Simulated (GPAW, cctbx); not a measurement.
# SrO under hydrostatic strain (PBE): the 111 structure factor

Question: how do the X-ray and electron structure factors of 111 follow the lattice constant, and does the bonding part keep its size?

SrO (Fm-3m, 8 atoms in the cube) is run at 7 fixed lattice constants; settings at the smallest: PBE, 600 eV, 8×8×8 k-points, Fermi–Dirac width 0.02 eV. All densities: GPAW, PBE, all-electron density rebuilt from PAW, static atoms, no spin–orbit coupling; “free” means superposed spherical PBE atoms. F and V are absolute values.

| a (Å) | d (Å) | F free (e) | F crystal (e) | ΔF (e) | V free (V) | V crystal (V) | Δρ at the bond midpoint (e/Å³) |
| --- | --- | --- | --- | --- | --- | --- | --- |
| 4.9920 | 2.8821 | 100.43 | 99.08 | -1.35 | 5.990 | 6.404 | +0.02 |
| 5.0700 | 2.9272 | 100.72 | 99.36 | -1.36 | 5.811 | 6.221 | +0.02 |
| 5.1376 | 2.9662 | 100.96 | 99.59 | -1.37 | 5.662 | 6.069 | +0.02 |
| 5.2000 | 3.0022 | 101.18 | 99.80 | -1.38 | 5.529 | 5.935 | +0.01 |
| 5.3352 | 3.0803 | 101.64 | 100.24 | -1.41 | 5.256 | 5.660 | +0.01 |
| 5.4080 | 3.1223 | 101.89 | 100.46 | -1.43 | 5.118 | 5.521 | +0.01 |

**Problem.** Fit |V(111)| of the crystal against a and predict it at a = 5.2676 Å.

Take x = a − 5.2. Least squares by hand for |V| = A + B·x, n = 6: Σx = -0.05720, Σy = 35.8100, Σx² = 0.125601, Σxy = -0.6059. B = (nΣxy − ΣxΣy)/(nΣx² − (Σx)²) = -2.1149, A = (Σy − BΣx)/n = 5.9482. Residuals: +0.016, -0.002, -0.011, -0.013, -0.002, +0.013 V.

At x = 0.0676 the line gives 5.805 V.

A parabola through the same points has an x² coefficient of +0.6447 (r.m.s. residual 0.000, against 0.011 for the line) and gives 5.794 V.

The withheld run gives 5.795 V: the line misses by +0.010 and the parabola by -0.001 V, on a range of 0.883 V across the series. Its full row: a (Å) 5.2676, d (Å) 3.0413, F free (e) 101.42, F crystal (e) 100.02, ΔF (e) -1.40, V free (V) 5.390, V crystal (V) 5.795, Δρ at the bond midpoint (e/Å³) +0.01.

|V| falls by 0.110 V, or 1.9 %, for each per cent of expansion. The bonding part ΔF goes from -1.35 e at the smallest cell to -1.43 e at the largest, so it grows as the cell expands. In V it is worth +6.9 to +7.9 %.

Wall times in the study that this comes from, which may hold more runs than are used here (SrO), on shared hosts:

| program | run | level | atoms | k-mesh | cutoff | hardware | runs | wall time |
| --- | --- | --- | --- | --- | --- | --- | --- | --- |
| GPAW | SCF and density | PBE | 2 | 8×8×8 | 600 eV | 4 MPI ranks of Arm Neoverse N1 | 4 | 7.9 to 10 s each |
| cctbx | structure factors | – | – | – | – | 1 thread of Arm Neoverse N1 | 7 | 0.44 to 0.52 s each |
| GPAW | SCF and density | PBE | 2 | 7×7×7 | 600 eV | 4 MPI ranks of Arm Neoverse N1 | 3 | 9.7 to 9.9 s each |

Each time is that of one step. Some steps read the files of earlier runs, which need not all be listed here.
